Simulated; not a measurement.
# Calculated records

### 2H-CrTe2 monolayer in a perpendicular field

The cell holds 3 atoms: 2 Te and 1 Cr. Its edges and angles: a = 3.487 Å, b = 3.487 Å, c = 21.426 Å, α = 90.0°, β = 90.0°, γ = 120.0°. Vacuum lies along c.

- method: plane-wave DFT, PBE-D3(BJ), built-in PAW (set soft_1); PAW set soft_1 (and 1 further level or step)
- program: unnamed code
- settings of one run: cutoff 420 eV, 18×18×1 k-mesh, smearing width 0.02585 eV, 1 layers, stack 2H-CrTe2 monolayer, PAW set soft 1
- cost: 4 runs, 4.2 min in all on 2 threads of Arm Neoverse V2, shared host (the runs of this entry)
- notes: The program’s warnings: dispersion switch in reach and xc potential rough in thin density. Semilocal functionals give gaps that are too small, and excitons are not included. The main runs have no spin polarisation; a magnetic state could lie lower and would change these results. Spin-orbit coupling is left out, which matters for the bands of elements this heavy.
- gap without field: 0.526 eV
- ionisation energy, upper face: 4.81 eV
- electron affinity, upper face: 4.29 eV
- equivalent conductor thickness, atoms held: 6.19 Å

The induced dipole equals that of a perfect conductor 6.19 Å thick, while the outer atoms lie 3.43 Å apart; an out-of-plane ε follows only once a thickness t is chosen, by 1 − 1/ε = 6.19 Å / t. The gap stays within 0.01 eV of 0.53 eV over the fields run, up to 0.1 V/Å in size.

[Hosts, paths, dates, database ids (printed as entryN), source tags and the programs' standing remarks are cut or masked in the printed files.]

[Maps of the electrostatic potential energy from the program leave out the sawtooth potential of an applied field or a dipole correction, so their vacuum need not be flat; planar profiles and work functions include it.]
